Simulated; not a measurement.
# Dielectric response of CaF2 (111) films, part 4 of 6

Aim: the electronic and static ε of fluorite CaF2 (111) from films of several thicknesses in a field.

Plane-wave DFT, PBE, built-in PAW (the session's first sound run).

So far. Step 18 (Atoms held, 12 atoms, units 4, field -0.05 V/Å): The dipole is -0.0262 e·Å, and the gap on the mesh 6.533 eV.

## (19) Response with the atoms held, 12 atoms, units 4

This step: plane-wave DFT, PBE, built-in PAW; response to a field along the normal, atoms held.

Local field over the applied field, running mean. From the potentials at -0.05 and 0.05 V/Å; running mean over 3.152 Å, taken twice. The local field over applied field by z:

z (Å), local field over applied field and a bar from the least value:
```
      4.0      0.995 ##############################
      4.5      0.998 ##############################
      5.0      0.993 ##############################
      5.5      0.981 #############################
      6.0      0.957 ############################
      6.5      0.918 ##########################
      7.0      0.864 #######################
      7.5      0.795 ###################
      8.0      0.718 ###############
      8.5      0.641 ###########
      9.0      0.571 #######
      9.5      0.516 ####
     10.0      0.477 ##
     10.5      0.453 #
     11.0      0.441 
     11.5      0.438 
     12.0      0.438 
     12.5      0.439 
     13.0      0.440 
     13.5      0.441 
     14.0      0.442 
     14.5      0.442 
     15.0      0.442 
     15.5      0.441 
     16.0      0.440 
     16.5      0.439 
     17.0      0.438 
     17.5      0.438 
     18.0      0.440 
     18.5      0.452 #
     19.0      0.475 ##
     19.5      0.513 ####
     20.0      0.567 #######
     20.5      0.636 ###########
     21.0      0.713 ###############
     21.5      0.790 ###################
     22.0      0.859 #######################
     22.5      0.915 ##########################
     23.0      0.955 ############################
     23.5      0.979 #############################
     24.0      0.992 ##############################
     24.5      0.997 ##############################
```

The induced dipole is that of a conductor 7.34 Å thick.

## (20) Field on, atoms free, 12 atoms, units 4, field 0.05 V/Å

This step: plane-wave DFT, PBE, built-in PAW.

The same pair of relaxations in the field for this thickness.

Contents of input.yaml:

```yaml
crystal:
  lattice:
    - [3.8608030283, -2.9e-09, 0.0]
    - [-1.9304015116, 3.3435535029, 0.0]
    - [0.0, 0.0, 29.0331636442]
  atoms:
    - { symbol: F, position: [0.6666666667, 0.3333333333, 0.3059510941] }
    - { symbol: Ca, position: [0.3333333333, 0.6666666667, 0.3344904709] }
    - { symbol: F, position: [0.0, 0.0, 0.3624809066] }
    - { symbol: F, position: [0.3333333333, 0.6666666667, 0.4166082631] }
    - { symbol: Ca, position: [0.0, 0.0, 0.4446399191] }
    - { symbol: F, position: [0.6666666667, 0.3333333333, 0.4725080381] }
    - { symbol: F, position: [0.0, 0.0, 0.5274919711] }
    - { symbol: Ca, position: [0.6666666667, 0.3333333333, 0.5553600819] }
    - { symbol: F, position: [0.3333333333, 0.6666666667, 0.5833917325] }
    - { symbol: F, position: [0.6666666667, 0.3333333333, 0.6375190896] }
    - { symbol: Ca, position: [0.3333333333, 0.6666666667, 0.6655095295] }
    - { symbol: F, position: [0.0, 0.0, 0.6940489036] }
kpoints:
  mp_grid: { grid: [12, 12, 1] }
hamiltonian:
  xc: pbe
scf:
  occupations: { method: fixed }
  convergence: { dr2_threshold: 1.0e-10 }
efield:
  axis: 3
  dipole_correction: true
  ramp_position: 0.97
  ramp_width: 0.06
  amplitude: 0.05
relax:
  f_tol: 0.0006
  max_steps: 70
output:
  write_potential: true
  write_density: true
  volumetric_format: npy
```

On the command line:

```bash
dft run input.yaml --threads 4 --pin off --max-ram 16384MiB --backend cpu --events-out ev --progress --plain --runs-dir out
```

Numbers of over 12 decimals in the logs are rounded to 6 here.

Output:

```text
[...]
Crystal: 12 atoms, lattice volume = 374.783 Å³
Basis set: ecut = 420 eV, 7381 PW (Γ), exchange–correlation on 54×54×400 points (8 copies of the dense FFT grid, shifted against one another)
Bands: 60, of which v1, the nominal top of the filled ones, is band 48 counted from 1 (47 counted from 0)
Symmetry: 6 space group operations
k-points: 19 of 144 (time reversal used)
[...]
- { symbol: Ca, position: [0, 0, 0.444732] }
    - { symbol: F, position: [0.666667, 0.333333, 0.472476] }
    - { symbol: F, position: [0, 0, 0.527461] }
    - { symbol: Ca, position: [0.666667, 0.333333, 0.555459] }
    - { symbol: F, position: [0.333333, 0.666667, 0.583375] }
    - { symbol: F, position: [0.666667, 0.333333, 0.637498] }
    - { symbol: Ca, position: [0.333333, 0.666667, 0.665611] }
    - { symbol: F, position: [0, 0, 0.693955] }
[key lines of the parts left out:]
SCF converged after 4 iterations
Free energy (F): -13758.675310 eV
Fermi energy:    -3.099401 eV
Dipole field:    D = 0.020682 V/Å  (p = 0.042837 e·Å, saw-weighted, corrected)
```

The job ended after 37 s (4 threads of Arm Neoverse V1, shared host; peak memory 0.88 GiB; 2.4 min of CPU time).

Hardly anything moved in the relaxation; the energy changed by under 0.2 meV an atom.

The relaxation took 4 steps and lowered the energy by 4.2e-4 eV; the largest force on the free atoms ends at 1.4e-4 eV/Å.

The dipole is 0.0428 e·Å, and the gap on the mesh 6.701 eV.

## (21) Field on, atoms free, 12 atoms, units 4, field -0.05 V/Å

The opposite sign, again from the field-free geometry; the difference of the two cancels what relaxes without a field.

Changes to input.yaml since step 20:

```diff
@@ -30,3 +30,3 @@
   ramp_width: 0.06
-  amplitude: 0.05
+  amplitude: -0.05
 relax:
```

Output:

```text
[...]
Crystal: 12 atoms, lattice volume = 374.783 Å³
Basis set: ecut = 420 eV, 7381 PW (Γ), exchange–correlation on 54×54×400 points (8 copies of the dense FFT grid, shifted against one another)
Bands: 60, of which v1, the nominal top of the filled ones, is band 48 counted from 1 (47 counted from 0)
Symmetry: 6 space group operations
k-points: 19 of 144 (time reversal used)
[...]
- { symbol: Ca, position: [0, 0, 0.444541] }
    - { symbol: F, position: [0.666667, 0.333333, 0.472539] }
    - { symbol: F, position: [0, 0, 0.527524] }
    - { symbol: Ca, position: [0.666667, 0.333333, 0.555268] }
    - { symbol: F, position: [0.333333, 0.666667, 0.583426] }
    - { symbol: F, position: [0.666667, 0.333333, 0.637559] }
    - { symbol: Ca, position: [0.333333, 0.666667, 0.665423] }
    - { symbol: F, position: [0, 0, 0.694158] }
[key lines of the parts left out:]
SCF converged after 4 iterations
Free energy (F): -13758.675310 eV
Fermi energy:    -3.099401 eV
Dipole field:    D = -0.020682 V/Å  (p = -0.042837 e·Å, saw-weighted, corrected)
```

It took 37 s on 4 threads; peak memory 0.88 GiB.

No atom moved by 0.005 Å in the relaxation.

The relaxation took 4 steps and lowered the energy by 4.2e-4 eV; the largest force on the free atoms ends at 1.4e-4 eV/Å.

The dipole is -0.0428 e·Å, and the gap on the mesh 6.701 eV.

## (22) Response with the atoms relaxed, 12 atoms, units 4

This step: plane-wave DFT, PBE, built-in PAW; response to a field along the normal, atoms relaxed.

Local field over the applied field, running mean. From the potentials at -0.05 and 0.05 V/Å; running mean over 3.152 Å, taken twice. The local field over applied field by z:

| z (Å) | local field over applied field |
| --- | --- |
| 4 | 0.996 |
| 5 | 0.988 |
| 6 | 0.934 |
| 7 | 0.793 |
| 8 | 0.508 |
| 9 | 0.288 |
| 10 | 0.0909 |
| 11 | 0.0983 |
| 12 | 0.0863 |
| 13 | 0.111 |
| 14 | 0.114 |
| 15 | 0.114 |
| 16 | 0.112 |
| 17 | 0.0863 |
| 18 | 0.0981 |
| 19 | 0.0907 |
| 20 | 0.279 |
| 21 | 0.500 |
| 22 | 0.783 |
| 23 | 0.934 |
| 24 | 0.987 |

The induced dipole is that of a conductor 12.01 Å thick.

## (23) Relaxing the film, 15 atoms, units 5

This step: plane-wave DFT, PBE, built-in PAW.

System of this step: CaF2 (111), 5 units. The cell holds 15 atoms: 10 F and 5 Ca. Its edges and angles: a = 3.861 Å, b = 3.861 Å, c = 32.185 Å, α = 90.0°, β = 90.0°, γ = 120.0°. It derives from CaF2 (fluorite CaF2). Vacuum lies along c.

The next thickness, treated alike, so that differences show the interior and the faces cancel.

Contents of input.yaml:

```yaml
crystal:
  lattice:
    - [3.86080303, 0.0, 0.0]
    - [-1.93040151, 3.3435535, 0.0]
    - [0.0, 0.0, 32.185496114]
  atoms:
    - { symbol: F, position: [0.66666667, 0.33333333, 0.2796290593] }
    - { symbol: Ca, position: [0.33333333, 0.66666667, 0.3041147193] }
    - { symbol: F, position: [0.0, 0.0, 0.3286003794] }
    - { symbol: F, position: [0.33333333, 0.66666667, 0.3775716996] }
    - { symbol: Ca, position: [0.0, 0.0, 0.4020573597] }
    - { symbol: F, position: [0.66666667, 0.33333333, 0.4265430198] }
    - { symbol: F, position: [0.0, 0.0, 0.4755143399] }
    - { symbol: Ca, position: [0.66666667, 0.33333333, 0.5] }
    - { symbol: F, position: [0.33333333, 0.66666667, 0.5244856601] }
    - { symbol: F, position: [0.66666667, 0.33333333, 0.5734569802] }
    - { symbol: Ca, position: [0.33333333, 0.66666667, 0.5979426403] }
    - { symbol: F, position: [0.0, 0.0, 0.6224283004] }
    - { symbol: F, position: [0.33333333, 0.66666667, 0.6713996206] }
    - { symbol: Ca, position: [0.0, 0.0, 0.6958852807] }
    - { symbol: F, position: [0.66666667, 0.33333333, 0.7203709407] }
kpoints:
  mp_grid: { grid: [12, 12, 1] }
hamiltonian:
  xc: pbe
scf:
  occupations: { method: fixed }
  convergence: { dr2_threshold: 1.0e-09 }
efield:
  axis: 3
  dipole_correction: true
  ramp_position: 0.97
  ramp_width: 0.06
relax:
  f_tol: 0.003
  max_steps: 100
output:
  write_potential: true
  write_density: true
  volumetric_format: npy
```

Output:

```text
[...]
Crystal: 15 atoms, lattice volume = 415.476 Å³
Basis set: ecut = 420 eV, 8195 PW (Γ), exchange–correlation on 54×54×432 points (8 copies of the dense FFT grid, shifted against one another)
Bands: 75, of which v1, the nominal top of the filled ones, is band 60 counted from 1 (59 counted from 0)
Symmetry: 6 space group operations
[...]
- { symbol: F, position: [0.333333, 0.666667, 0.525141] }
    - { symbol: F, position: [0.666667, 0.333333, 0.574700] }
    - { symbol: Ca, position: [0.333333, 0.666667, 0.599849] }
    - { symbol: F, position: [1.4482214047129056e-18, 0, 0.625139] }
    - { symbol: F, position: [0.333333, 0.666667, 0.673964] }
    - { symbol: Ca, position: [1.782261118540966e-18, 0, 0.699221] }
    - { symbol: F, position: [0.666667, 0.333333, 0.724961] }
[key lines of the parts left out:]
SCF converged after 6 iterations
Free energy (F): -17198.482350 eV
Fermi energy:    -2.474342 eV
Dipole field:    D = -0.000000 V/Å  (p = -0.000000 e·Å, saw-weighted, corrected)
Work function:   Φ+ = 8.1474 eV   Φ− = 8.1474 eV
```

It took 73 s on 4 threads; peak memory 1.1 GiB.

Step by step:

| step | energy less that of the first step (eV) | largest force component (eV/Å) |
| --- | --- | --- |
| 1 | 0.0000 | 0.1692 |
| 2 | -0.0218 | 0.0646 |
| 3 | -0.0251 | 0.0250 |
| 4 | -0.0255 | 0.0096 |
| 5 | -0.0255 | 0.0026 |

The run keeps the 6 symmetry operations that it works with, so distortions that break them were not tested.

The atoms that moved most (Å):

```csv
atom,dx,dy,dz,length
F15,0.000,0.000,0.148,0.148
F1,0.000,0.000,-0.148,0.148
Ca14,0.000,0.000,0.107,0.107
Ca2,0.000,0.000,-0.107,0.107
F12,0.000,0.000,0.087,0.087
F4,0.000,0.000,-0.087,0.087
F13,0.000,0.000,0.083,0.083
F3,0.000,0.000,-0.083,0.083
```

The relaxation took 5 steps and lowered the energy by 0.026 eV; the largest force on the free atoms ends at 0.0026 eV/Å.

The gap is 6.77 eV, with the valence edge 8.15 eV and the conduction edge 1.38 eV under the upper vacuum level.

## (24) Single point on the relaxed film, 15 atoms, units 5

The next thickness, treated alike, so that differences show the interior and the faces cancel.

Contents of input.yaml:

```yaml
crystal:
  lattice:
    - [3.8608030283, -2.9e-09, 0.0]
    - [-1.9304015116, 3.3435535029, 0.0]
    - [0.0, 0.0, 32.185496114]
  atoms:
    - { symbol: F, position: [0.6666666667, 0.3333333333, 0.2750386669] }
    - { symbol: Ca, position: [0.3333333333, 0.6666666667, 0.3007793866] }
    - { symbol: F, position: [0.0, 0.0, 0.3260360764] }
    - { symbol: F, position: [0.3333333333, 0.6666666667, 0.374861491] }
    - { symbol: Ca, position: [0.0, 0.0, 0.4001512383] }
    - { symbol: F, position: [0.6666666667, 0.3333333333, 0.4252997343] }
    - { symbol: F, position: [0.0, 0.0, 0.4748585111] }
    - { symbol: Ca, position: [0.6666666667, 0.3333333333, 0.4999999994] }
    - { symbol: F, position: [0.3333333333, 0.6666666667, 0.5251414884] }
    - { symbol: F, position: [0.6666666667, 0.3333333333, 0.5747002659] }
    - { symbol: Ca, position: [0.3333333333, 0.6666666667, 0.5998487615] }
    - { symbol: F, position: [0.0, 0.0, 0.6251385095] }
    - { symbol: F, position: [0.3333333333, 0.6666666667, 0.6739639242] }
    - { symbol: Ca, position: [0.0, 0.0, 0.6992206134] }
    - { symbol: F, position: [0.6666666667, 0.3333333333, 0.7249613331] }
kpoints:
  mp_grid: { grid: [12, 12, 1] }
hamiltonian:
  xc: pbe
scf:
  occupations: { method: fixed }
  convergence: { dr2_threshold: 1.0e-09 }
efield:
  axis: 3
  dipole_correction: true
  ramp_position: 0.97
  ramp_width: 0.06
output:
  eigenvalues: true
  write_potential: true
  write_density: true
  volumetric_format: npy
```

Output:

```text
[...]
Crystal: 15 atoms, lattice volume = 415.476 Å³
Basis set: ecut = 420 eV, 8195 PW (Γ)
Bands: 75, of which v1, the nominal top of the filled ones, is band 60 counted from 1 (59 counted from 0)
Symmetry: 6 space group operations
k-points: 19 of 144 (time reversal used)
[...]
k-point 1: bands = [... 56 lower, -2.7067, -2.7047, -2.6986, -2.6929, 4.4109, 4.4466, 5.1568, 5.7404, ... 11 higher]
  k-point 2: bands = [... 56 lower, -2.7199, -2.7099, -2.6656, -2.6587, 4.7332, 4.7530, 5.5245, 5.9621, ... 11 higher]
  k-point 18: bands = [... 56 lower, -2.7020, -2.7020, -2.5365, -2.5301, 5.9255, 5.9255, 5.9449, 5.9659, ... 11 higher]
[key lines of the parts left out:]
SCF converged after 9 iterations
Free energy (F): -17198.483253 eV
Fermi energy:    -2.474368 eV
Dipole field:    D = -0.000000 V/Å  (p = -0.000000 e·Å, saw-weighted, corrected)
Work function:   Φ+ = 8.1475 eV   Φ− = 8.1474 eV
```

Elapsed: 24 s, on 4 threads; peak memory 1.2 GiB; 96 s of CPU time.

The gap is 6.77 eV, with the valence edge 8.15 eV and the conduction edge 1.38 eV under the upper vacuum level.

## (25) Atoms held, 15 atoms, units 5, field 0.05 V/Å

Changes to input.yaml since step 24:

```diff
@@ -27,3 +27,3 @@
   occupations: { method: fixed }
-  convergence: { dr2_threshold: 1.0e-09 }
+  convergence: { dr2_threshold: 1.0e-10 }
 efield:
@@ -33,4 +33,4 @@
   ramp_width: 0.06
+  amplitude: 0.05
 output:
-  eigenvalues: true
   write_potential: true
```

Output:

```text
[...]
Crystal: 15 atoms, lattice volume = 415.476 Å³
Basis set: ecut = 420 eV, 8195 PW (Γ)
Bands: 75, of which v1, the nominal top of the filled ones, is band 60 counted from 1 (59 counted from 0)
Symmetry: 6 space group operations
k-points: 19 of 144 (time reversal used)
[...]
k-point 0: bands = [... 56 lower, -2.8250, -2.6094, -2.5548, -2.5548, 4.1200, 4.4947, 5.0131, 5.4958, ... 11 higher]
  k-point 1: bands = [... 56 lower, -2.8253, -2.5910, -2.5636, -2.5596, 4.2325, 4.6148, 5.1442, 5.5961, ... 11 higher]
  k-point 2: bands = [... 56 lower, -2.7987, -2.5930, -2.5902, -2.5146, 4.5404, 4.9383, 5.5081, 5.8789, ... 11 higher]
  k-point 18: bands = [... 56 lower, -2.6740, -2.6249, -2.5743, -2.3869, 5.8473, 5.8842, 5.9629, 6.0615, ... 11 higher]
[key lines of the parts left out:]
SCF converged after 13 iterations
Free energy (F): -17198.484068 eV
Fermi energy:    -2.341415 eV
Dipole field:    D = 0.014192 V/Å  (p = 0.032585 e·Å, saw-weighted, corrected)
```

The job ended after 28 s (4 threads; peak memory 1.2 GiB; 1.8 min of CPU time).

The dipole is 0.0326 e·Å, and the gap on the mesh 6.461 eV.

## (26) Single point, 15 atoms, units 5, field -0.05 V/Å

Changes to input.yaml since step 25:

```diff
@@ -33,3 +33,3 @@
   ramp_width: 0.06
-  amplitude: 0.05
+  amplitude: -0.05
 output:
```

Output:

```text
[...]
Crystal: 15 atoms, lattice volume = 415.476 Å³
Basis set: ecut = 420 eV, 8195 PW (Γ)
Bands: 75, of which v1, the nominal top of the filled ones, is band 60 counted from 1 (59 counted from 0)
Symmetry: 6 space group operations
k-points: 19 of 144 (time reversal used)
[...]
k-point 0: bands = [... 56 lower, -2.8250, -2.6094, -2.5548, -2.5548, 4.1200, 4.4947, 5.0131, 5.4958, ... 11 higher]
  k-point 1: bands = [... 56 lower, -2.8253, -2.5910, -2.5636, -2.5596, 4.2325, 4.6148, 5.1442, 5.5961, ... 11 higher]
  k-point 2: bands = [... 56 lower, -2.7987, -2.5930, -2.5902, -2.5146, 4.5404, 4.9383, 5.5081, 5.8789, ... 11 higher]
  k-point 18: bands = [... 56 lower, -2.6740, -2.6249, -2.5743, -2.3869, 5.8473, 5.8842, 5.9629, 6.0615, ... 11 higher]
[key lines of the parts left out:]
SCF converged after 13 iterations
Free energy (F): -17198.484068 eV
Fermi energy:    -2.341415 eV
Dipole field:    D = -0.014192 V/Å  (p = -0.032585 e·Å, saw-weighted, corrected)
```

Run time: 28 s. Hardware: 4 threads; peak memory 1.2 GiB.

The dipole is -0.0326 e·Å, and the gap on the mesh 6.461 eV.

## (27) Response with the atoms held, 15 atoms, units 5

This step: plane-wave DFT, PBE, built-in PAW; response to a field along the normal, atoms held.

Local field over the applied field, running mean. From the potentials at -0.05 and 0.05 V/Å; running mean over 3.152 Å, taken twice. The local field over applied field by z:

z (Å), local field over applied field and a bar from the least value:
```
      4.0      0.984 #############################
      4.5      0.997 ##############################
      5.0      0.992 ##############################
      5.5      0.980 #############################
      6.0      0.955 ############################
      6.5      0.915 ##########################
      7.0      0.860 #######################
      7.5      0.791 ###################
      8.0      0.714 ###############
      8.5      0.636 ###########
      9.0      0.567 #######
      9.5      0.513 ####
     10.0      0.475 ##
     10.5      0.452 #
     11.0      0.440 
     11.5      0.437 
     12.0      0.438 
     12.5      0.439 
     13.0      0.440 
     13.5      0.441 
     14.0      0.441 
     14.5      0.442 
     15.0      0.442 
     15.5      0.442 
     16.0      0.442 
     16.5      0.442 
     17.0      0.442 
     17.5      0.442 
     18.0      0.442 
     18.5      0.441 
     19.0      0.440 
     19.5      0.439 
     20.0      0.438 
     20.5      0.437 
     21.0      0.439 
     21.5      0.446 
     22.0      0.465 #
     22.5      0.497 ###
     23.0      0.545 ######
     23.5      0.609 #########
     24.0      0.684 #############
     24.5      0.763 #################
     25.0      0.835 #####################
     25.5      0.896 #########################
     26.0      0.942 ###########################
     26.5      0.972 #############################
     27.0      0.989 ##############################
     27.5      0.996 ##############################
     28.0      0.998 ##############################
```

The induced dipole is that of a conductor 9.14 Å thick.

## (28) Field on, atoms free, 15 atoms, units 5, field 0.05 V/Å

This step: plane-wave DFT, PBE, built-in PAW.

The same pair of relaxations in the field for this thickness.

Changes to input.yaml since step 26:

```diff
@@ -33,3 +33,6 @@
   ramp_width: 0.06
-  amplitude: -0.05
+  amplitude: 0.05
+relax:
+  f_tol: 0.0006
+  max_steps: 70
 output:
```

Output:

```text
[...]
Crystal: 15 atoms, lattice volume = 415.476 Å³
Basis set: ecut = 420 eV, 8195 PW (Γ), exchange–correlation on 54×54×432 points (8 copies of the dense FFT grid, shifted against one another)
Bands: 75, of which v1, the nominal top of the filled ones, is band 60 counted from 1 (59 counted from 0)
Symmetry: 6 space group operations
k-points: 19 of 144 (time reversal used)
[...]
- { symbol: Ca, position: [0.666667, 0.333333, 0.500084] }
    - { symbol: F, position: [0.333333, 0.666667, 0.525113] }
    - { symbol: F, position: [0.666667, 0.333333, 0.574669] }
    - { symbol: Ca, position: [0.333333, 0.666667, 0.599933] }
    - { symbol: F, position: [0, 0, 0.625113] }
    - { symbol: F, position: [0.333333, 0.666667, 0.673940] }
    - { symbol: Ca, position: [1.1709406881045494e-19, 0, 0.699297] }
    - { symbol: F, position: [0.666667, 0.333333, 0.724864] }
[key lines of the parts left out:]
SCF converged after 7 iterations
Free energy (F): -17198.483677 eV
Fermi energy:    -2.448620 eV
Dipole field:    D = 0.023104 V/Å  (p = 0.053048 e·Å, saw-weighted, corrected)
```

It took 50 s on 4 threads; peak memory 1.1 GiB.

The relaxation took 3 steps and lowered the energy by 5.1e-4 eV; the largest force on the free atoms ends at 4.8e-4 eV/Å.

The dipole is 0.0530 e·Å, and the gap on the mesh 6.693 eV.

(Part 4 of 6 ends here.)

[Logs are printed without paths, hosts, clocks, repeated set-up lines and the standing remarks that a program may print on its own settings, such as how far it seeks lower states.]

[Hosts, paths, dates, database ids (printed as entryN), source tags and the programs' standing remarks are cut or masked in the printed files.]

[Maps of the electrostatic potential energy from the program leave out the sawtooth potential of an applied field or a dipole correction, so their vacuum need not be flat; planar profiles and work functions include it.]
